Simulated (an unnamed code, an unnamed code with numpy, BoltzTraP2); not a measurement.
# LiTlF2 (invented, CuAu-ordered zincblende type): Seebeck coefficient, 300 K against p-type doping, fitted and tested on a withheld row

System: LiTlF2 (invented, CuAu-ordered zincblende type), 1 Li, 1 Tl and 2 F in the cell, space group P-4m2. Cell as run: a = 3.409, b = 3.409, c = 5.652 Å, angles 90.0, 90.0, 90.0°, 4 atoms. From the study “LiTlF2 (invented, CuAu-ordered zincblende type): band edges, effective masses and transport”.

Method: DFT PBEsol, scalar-relativistic, plane waves, PAW (unnamed code). Settings shared by all rows: cutoff 420 eV. Semilocal functionals usually give gaps that are too small, and light masses that are too light along with them. Spin–orbit coupling is left out, which can shift and split bands of the heavier elements. The structure was built on a prototype and is not known to exist; its stability against other structures was not tested.

Boltzmann transport in rigid bands with a constant relaxation time, without phonon drag. Mean of the diagonal.

Computed values, one withheld:

```
p-type doping (cm⁻³)  Seebeck coefficient, 300 K (μV/K)
            1.000e17                              663.4
            1.000e18                                  ?
            3.000e18                              371.6
            1.000e19                              271.0
            3.000e19                              184.6
            1.000e20                              104.9
            3.000e20                               54.9
            1.000e21                               17.9
```

Q: Choose a law, fit it, and give the withheld Seebeck coefficient, 300 K (p-type doping = 1.000e18 cm⁻³).

**Law.** For a non-degenerate semiconductor the Seebeck coefficient moves by (k/e) ln 10 = 198 μV/K for each decade of carriers, a straight line in log10 n. Only rows with |S| over 200 μV/K (a picked bound, near the onset of degeneracy) and past any maximum of |S| are used. In symbols, S = c0 + c1 log10 n, with Seebeck coefficient, 300 K in μV/K.

**Fit.** Least squares on 3 rows: the means are 18.159 for log10 n and 435.333 for the value; the sums about the means are Sxx = 2.15169 and Sxy = -422.801. So c1 = Sxy/Sxx = -196.497 and c0 = 435.333 − c1 × 18.159 = 4003.53.

```
p-type doping (cm⁻³)  log10 n  computed     fit  computed − fit
            1.000e17       17     663.4  663.08            0.32
            3.000e18   18.477     371.6  372.85           -1.25
            1.000e19       19     271.0  270.09            0.91
```

The slope is -196 μV/K a decade, 99 % of the non-degenerate 198.

**Prediction.** At p-type doping = 1.000e18 cm⁻³, log10 n = 18, so the law predicts 466.58 μV/K. The computed value is 465.4 μV/K, 1.18 below the prediction (0.3 % of it). The row lies between fitted rows, so this is an interpolation.

Measured cost of this study's runs, whether or not they are used above (unnamed code, PBEsol, LiTlF2, 4 atoms, cutoff 420 eV), all on 2 threads of Intel Xeon Platinum 8375C at 2.90GHz (Ice Lake), shared host:

| run | k-mesh | dense mesh | runs | wall time |
| --- | --- | --- | --- | --- |
| SCF | 6×6×4 | – | 1 | 3.1 s |
| cell relaxation | 6×6×4 | – | 1 | 23 s |
| cell relaxation | 8×8×6 | – | 2 | 16 to 33 s each |
| SCF, dense-mesh levels and bands, from a saved state | 8×8×6 | 18×18×10 | 1 | 19 s |
| SCF and states at listed k-points, from a saved state | 8×8×6 | – | 1 | 7.7 s |

[Launcher and loader lines and one remark on files are left out of these logs.]

[Logs are printed without paths, hosts, clocks, repeated set-up lines and the standing remarks that a program may print on its own settings, such as how far it seeks lower states.]

[Hosts, paths, dates, database ids (printed as entryN), source tags and the programs' standing remarks are cut or masked in the printed files.]
